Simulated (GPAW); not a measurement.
Records of electronic-structure calculations.

```
! title: Ta2N(OH)2 MXene monolayer: work function by functional and basis
! method: GPAW, PAW setups; slab in vacuum (and 2 further levels or steps)
! program: GPAW 26.7.0
! settings of one run: mode pw, cutoff 500 eV, PBE, k mesh (12, 12), fermi-dirac smearing, smearing width 0.05 eV, nbands 160, dipole on, probe 5.8 Å, vac 8 Å
! cost: 9 runs, 41 min in all on 1 thread of Arm Neoverse V1, shared host (the runs of this entry)
! notes: The cell holds an odd number of electrons, so without spin polarisation it must come out metallic and without a moment, whatever its true state. The layer’s cell and atoms come from the relaxation; spin-orbit coupling and temperature are left out.
! work function, upper and lower face: 2.856 and 2.841 eV
! dipole along the normal: -8.0e-4 e Å
CELL_PARAMETERS angstrom
3.21286 0.00000 0.00000
-1.60643 2.78242 0.00000
0.00000 0.00000 22.72030
ATOMIC_POSITIONS crystal
H 0.33333 0.66667 0.35211
O 0.33333 0.66667 0.39556
Ta 0.66667 0.33333 0.45332
N 0.00000 0.00000 0.50000
Ta 0.33333 0.66667 0.54667
O 0.66667 0.33333 0.60444
H 0.66667 0.33333 0.64789
```

[Logs are printed without paths, hosts, clocks, repeated set-up lines and the standing remarks that a program may print on its own settings, such as how far it seeks lower states.]

[Hosts, paths, dates, database ids (printed as entryN), source tags and the programs' standing remarks are cut or masked in the printed files.]
